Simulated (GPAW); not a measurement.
## Magnetic state of Fe4 on W4 110 from several starts

Wanted: the moments of Fe4 on W4 110 and the energy of each order that was tried.

Main program and level: GPAW 26.7.0; PBE; plane waves with GPAW's PAW setups, scalar-relativistic.

### Step 1. The structure

The cell holds 8 atoms: 4 W and 4 Fe. Cell: a = 2.741 Å, b = 2.741 Å, c = 25.663 Å, α = 90.0°, β = 90.0°, γ = 109.5°. ideal sites on the substrate's mesh, layer spacings from atomic volumes, unrelaxed, 12 A of vacuum. Vacuum lies along c.

### Step 2. Start 1: ferro ++++

Parallel moments need no larger cell; this start tests for a ferromagnetic state only.

The input, order1.py:

```python
import json
import numpy as np
from ase import Atoms
from ase.parallel import paropen, parprint
from gpaw import GPAW

atoms = Atoms(['W', 'W', 'W', 'W', 'Fe', 'Fe', 'Fe', 'Fe'],
    cell=[[1.5825, -2.237993, 0.0],
         [1.5825, 2.237993, 0.0],
         [0.0, 0.0, 25.6625]],
    scaled_positions=[[0.0, 0.0, 0.233804],
         [0.5, 0.5, 0.321],
         [0.0, 0.0, 0.408196],
         [0.5, 0.5, 0.495393],
         [0.0, 0.0, 0.571449],
         [0.5, 0.5, 0.636364],
         [0.0, 0.0, 0.70128],
         [0.5, 0.5, 0.766196]],
    pbc=True,
    magmoms=[0.0, 0.0, 0.0, 0.0, 2.6, 2.6, 2.6, 2.6])
atoms.calc = GPAW(mode={'name': 'pw', 'ecut': 450},
    xc='PBE',
    kpts={'size': (18, 18, 1), 'gamma': True},
    occupations={'name': 'fermi-dirac', 'width': 0.05},
    convergence={'density': 1e-05, 'energy': 1e-05},
    maxiter=250,
    mixer={'name': 'pulay', 'beta': 0.03, 'nmaxold': 8, 'weight': 100},
    symmetry={'tolerance': 1e-4},
    txt='order1.txt')
e = atoms.get_potential_energy(force_consistent=True)
res = {'free_energy': e, 'energy_sigma0': atoms.get_potential_energy(), 'fermi_energy': atoms.calc.get_fermi_level()}
res['moments'] = atoms.get_magnetic_moments().tolist()
res['total'] = atoms.get_magnetic_moment()
parprint('site moments (muB):', np.round(res['moments'], 3))
parprint(f"total moment: {res['total']:.3f} muB")
parprint(f'free energy: {e:.6f} eV')
atoms.calc.write('order1.gpw')
with paropen('results.json', 'w') as f:
    json.dump(res, f)
```

Started as:

```
$ OMP_NUM_THREADS=1 mpirun -n 4 gpaw python order1.py > order1.log
```

Numbers of over 12 decimals in the logs are rounded to 6 here.

Output:

```text
site moments (muB): [ 2.000e-03 -0.000e+00 -5.000e-03 -8.900e-02  2.096e+00  2.374e+00
  2.336e+00  2.750e+00]
total moment: 9.490 muB
free energy: -78.817896 eV

--- order1.txt ---
Input parameters:
  mode=PW(ecut=450),
  convergence={'density': 1e-05, 'energy': 1e-05},
  kpts=MonkhorstPack(size=(18, 18, 1), gamma=True),
  maxiter=250,
  mixer=Pulay(name='pulay', nmaxold=8, beta=0.03, weight=100, sigma=0.015, g_ss=None),
  occupations=Occupations(name='fermi-dirac', width=0.05),
  symmetry=Symmetry(tolerance=0.0001),
  xc=XC(name='PBE')

Diagonalizing LCAO Hamiltonian
Converting LCAO to pw mode

           Fe

       Fe

           Fe

       Fe

           W

       W

           W

       W

Atoms  # Å, Bohr magnetons
|   | symbol |        x |        y |         z |    initial magnetic moments |
|---|--------|----------|----------|-----------|-----------------------------|
| 0 |      W | 0.000000 | 0.000000 |  5.999995 | ( 0.0000,  0.0000,  0.0000) |
| 1 |      W | 1.582500 | 0.000000 |  8.237663 | ( 0.0000,  0.0000,  0.0000) |
| 2 |      W | 0.000000 | 0.000000 | 10.475330 | ( 0.0000,  0.0000,  0.0000) |
| 3 |      W | 1.582500 | 0.000000 | 12.713023 | ( 0.0000,  0.0000,  0.0000) |
| 4 |     Fe | 0.000000 | 0.000000 | 14.664810 | ( 0.0000,  0.0000,  2.6000) |
| 5 |     Fe | 1.582500 | 0.000000 | 16.330691 | ( 0.0000,  0.0000,  2.6000) |
| 6 |     Fe | 0.000000 | 0.000000 | 17.996598 | ( 0.0000,  0.0000,  2.6000) |
| 7 |     Fe | 1.582500 | 0.000000 | 19.662505 | ( 0.0000,  0.0000,  2.6000) |

Unit cell  # Å
| periodic |        x |         y |         z |   lengths |     angles |
|----------|----------|-----------|-----------|-----------|------------|
|      yes | 1.582500 | -2.237993 |  0.000000 |  2.740970 |  90.000000 |
|      yes | 1.582500 |  2.237993 |  0.000000 |  2.740970 |  90.000000 |
|      yes | 0.000000 |  0.000000 | 25.662500 | 25.662500 | 109.471222 |

Number of symmetries: 4

BZ-sampling:
  Number of BZ points: 324
  Number of IBZ points: 91

  Monkhorst-Pack size: [18, 18, 1]
  Monkhorst-Pack shift: [0.027778, 0.027778, 0.0]

K-points  # in reciprocal-cell coordinates
|     |                                coordinates |     weight |
|-----|--------------------------------------------|------------|
|   0 | ( -0.00000000,  -0.00000000,   0.00000000) | 0.00308642 |
|   1 | (  0.05555556,  -0.05555556,   0.00000000) | 0.00617284 |
|   2 | (  0.05555556,  -0.00000000,   0.00000000) | 0.01234568 |
|   3 | (  0.05555556,   0.05555556,   0.00000000) | 0.00617284 |
|   4 | (  0.11111111,  -0.11111111,   0.00000000) | 0.00617284 |
|   5 | (  0.11111111,  -0.05555556,   0.00000000) | 0.01234568 |
|   6 | (  0.11111111,  -0.00000000,   0.00000000) | 0.01234568 |
|   7 | (  0.11111111,   0.05555556,   0.00000000) | 0.01234568 |
|   8 | (  0.11111111,   0.11111111,   0.00000000) | 0.00617284 |
|   9 | (  0.16666667,  -0.16666667,   0.00000000) | 0.00617284 |
| ... |                                            |            |
|  90 | (  0.50000000,   0.50000000,   0.00000000) | 0.00308642 |

Plane wave coefficients: 3996
Cutoff: 450.000000 eV

Spin-components: 2 (collinear spins)
Bands:           64
Projectors:      48
Spin-degeneracy: 1
Datatype:        complex128

Parallelization:
  kpt:    4
  domain: 1
  band:   1

Density:
  Valence electrons: 88.0
  Components: 2
  Grid points: [ 14  14 126]
  Charge: 0.0  # |e|

Potential:
  Grid points: [ 14  14 126]

species:
  W:
    name:    Tungsten
    Z:       74.0
    valence: 14
    core:    60
    charge:  0.0  # [|e|]
    compensation charges:
      type: gauss
      rc: 0.40  # [Å]
      lmax: 2
    cutoffs:
      filter: 2.36  # [Å]
      core: 3.02  # [Å]
    projectors
    | kind |    occ | energy [eV] | rcut [Å] |
    |------|--------|-------------|----------|
    |   5s |  2.000 |     -78.830 |    1.344 |
    |   6s |  2.000 |      -5.697 |    1.344 |
    |   5p |  6.000 |     -43.233 |    1.355 |
    |   6p |  0.000 |      -1.367 |    1.355 |
    |   5d |  4.000 |      -4.494 |    1.228 |
    |    d |        |      22.717 |    1.228 |

    Using partial waves for W as LCAO basis

  Fe:
    name:    Iron
    Z:       26.0
    valence: 8
    core:    18
    charge:  0.0  # [|e|]
    compensation charges:
      type: gauss
      rc: 0.33  # [Å]
      lmax: 2
    cutoffs:
      filter: 2.06  # [Å]
      core: 2.67  # [Å]
    projectors
    | kind |    occ | energy [eV] | rcut [Å] |
    |------|--------|-------------|----------|
    |   4s |  2.000 |      -5.291 |    1.164 |
    |   4p |  0.000 |      -1.326 |    1.058 |
    |   3d |  6.000 |      -7.505 |    1.058 |
    |    s |        |      21.920 |    1.164 |
    |    p |        |      25.885 |    1.058 |
    |    d |        |      19.706 |    1.058 |

    Using partial waves for Fe as LCAO basis

Reference energy: -1893564.505020  # eV

eigensolver:
  PPCG
  Converge bands: occupied
  niter=2

density mixing:
  Pulay-Mixer
  Linear mixing parameters: 0.03
  Old densities: 8
  Fourier metric: weight=100, sigma=0.015

occupation numbers:
  Fermi-Dirac:
    width: 0.0500  # eV

poisson solver:
  ecut: 3600.000000  # eV

xc functional:
  name: PBE with 2 nearest neighbor stencil

convergence criteria:
- Maximum integral of absolute [dens]ity change: 1e-05 electrons / valence electron
- Maximum [total energy] change in last 3 cyles: 1e-05 eV / valence electron
- Maximum integral of absolute [eigenst]ate change: 4e-08 eV^2 / valence electron
maximum number of iterations: 250

SCF iterations
|iter     |      energy | eigst |  dens |  magmom |
|---------|-------------|-------|-------|---------|
|iter:   1|       0s |  -87.557089 | +0.23 |       | +10.4148|
|iter:   2|      20s | -211.266378 | +0.43 | -0.74 | +10.2946|
|iter:   3|      41s |  -81.946258 | -0.64 | -0.30 | +10.2600|
|iter:   4|      60s |  -79.964233 | -1.97 | -0.98 | +10.2439|
|iter:   5|      80s |  -79.785273 | -3.03 | -1.10 | +10.2355|
|iter:   6|     100s |  -79.414076 | -2.76 | -1.11 | +10.2028|
|iter:   7|     119s |  -78.772557 | -1.72 | -1.15 | +10.0825|
|iter:   8|     139s |  -78.635518 | -1.96 | -1.28 |  +9.9795|
|iter:   9|     159s |  -78.602319 | -2.59 | -1.38 |  +9.9198|
|iter:  10|     179s |  -78.674400 | -2.25 | -1.45 |  +9.7640|
[... 33 iterations left out ...]
|iter:  44|     803s |  -78.792412c| -7.91c| -4.30 |  +9.4877|
|iter:  45|     812s |  -78.792411c| -7.89c| -4.37 |  +9.4879|
|iter:  46|     821s |  -78.792411c| -7.98c| -4.46 |  +9.4882|
|iter:  47|     830s |  -78.792410c| -7.93c| -4.54 |  +9.4885|
|iter:  48|     840s |  -78.792410c| -8.22c| -4.66 |  +9.4886|
|iter:  49|     849s |  -78.792411c| -8.53c| -4.68 |  +9.4887|
|iter:  50|     858s |  -78.792411c| -7.98c| -4.72 |  +9.4892|
|iter:  51|     867s |  -78.792412c| -8.35c| -4.90 |  +9.4895|
|iter:  52|     876s |  -78.792412c| -8.74c| -5.00 |  +9.4896|
|iter:  53|     885s |  -78.792412c| -9.12c| -5.02c|  +9.4896|

Converged in 53 steps
Energy contributions relative to reference atoms: (reference = -1893564.505020)

Energy contributions:
  Kinetic:          55.326408
  Coulomb:         -56.413306
  Zero:              0.543417
  External:          0.000000
  Xc:              -78.223447
  Entropy:          -0.050968
  Spinorbit:         0.000000
  ----------------------------
  Free energy:     -78.817896
  Extrapolated:    -78.792412

dipole moment: (-39.098470, -0.000000, 0.089349)  # |e|*Ang

Total magnetic moment: (0.000000, 0.000000, 9.489627)

Local magnetic moments
|        x |        y |         z |
|----------|----------|-----------|
| 0.000000 | 0.000000 |  0.002421 |  # W    0
| 0.000000 | 0.000000 | -0.000148 |  # W    1
| 0.000000 | 0.000000 | -0.004750 |  # W    2
| 0.000000 | 0.000000 | -0.089108 |  # W    3
| 0.000000 | 0.000000 |  2.095983 |  # Fe   4
| 0.000000 | 0.000000 |  2.373698 |  # Fe   5
| 0.000000 | 0.000000 |  2.336449 |  # Fe   6
| 0.000000 | 0.000000 |  2.750053 |  # Fe   7

Fermi level: 5.979
Eigenvalues  # (at kpt = [-0.000, -0.000, 0.000])
| band index |      eig [eV] | occ [0-1] |      eig [eV] | occ [0-1] |
|------------|---------------|-----------|---------------|-----------|
|          0 |       -68.001 |     1.000 |       -68.001 |     1.000 |
|        ... |               |           |               |           |
|         37 |         4.268 |     1.000 |         5.778 |     0.982 |
|         38 |         4.365 |     1.000 |         5.871 |     0.897 |
|         39 |         4.414 |     1.000 |         5.960 |     0.595 |
|         40 |         4.470 |     1.000 |         6.202 |     0.011 |
|         41 |         4.504 |     1.000 |         6.439 |     0.000 |
|         42 |         4.623 |     1.000 |         6.637 |     0.000 |
|         43 |         4.632 |     1.000 |         6.664 |     0.000 |
|         44 |         4.720 |     1.000 |         6.702 |     0.000 |
|         45 |         4.736 |     1.000 |         6.963 |     0.000 |
|         46 |         4.885 |     1.000 |         6.989 |     0.000 |
|         47 |         4.941 |     1.000 |         7.093 |     0.000 |
|         48 |         5.334 |     1.000 |         7.265 |     0.000 |
|         49 |         5.416 |     1.000 |         7.299 |     0.000 |
|         50 |         5.983 |     0.480 |         7.315 |     0.000 |
|         51 |         6.301 |     0.002 |         7.666 |     0.000 |
|         52 |         6.538 |     0.000 |         7.744 |     0.000 |
|        ... |               |           |               |           |
|         63 |         9.160 |     0.000 |         9.355 |     0.000 |

No gap
No difference between direct/indirect transitions
```

The job ended after 15 min (4 MPI ranks of Arm Neoverse V1, shared host; peak memory 1.7 GiB).

Spin moment in the augmentation sphere by atom:

```csv
atom,spin moment in the augmentation sphere (μB)
W1,0.00
W2,0.00
W3,0.00
W4,-0.09
Fe5,2.10
Fe6,2.37
Fe7,2.34
Fe8,2.75
```

This step gave:

```yaml
magnetization: 9.490 μB
final_state: ferromagnetic
```

After 53 cycles the largest moment stands at 2.75 μB.

[end of part 1 of 2]

[Logs and program files are shortened in this print: banners, set-up blocks, solver, clock and traceback lines can be left out without a mark of their own.]

[Logs are printed without paths, hosts, clocks, repeated set-up lines and the standing remarks that a program may print on its own settings, such as how far it seeks lower states.]

[Hosts, paths, dates, database ids (printed as entryN), source tags and the programs' standing remarks are cut or masked in the printed files.]

[Where a cell is said to come from a database of computed structures, the database is the Materials Project.]
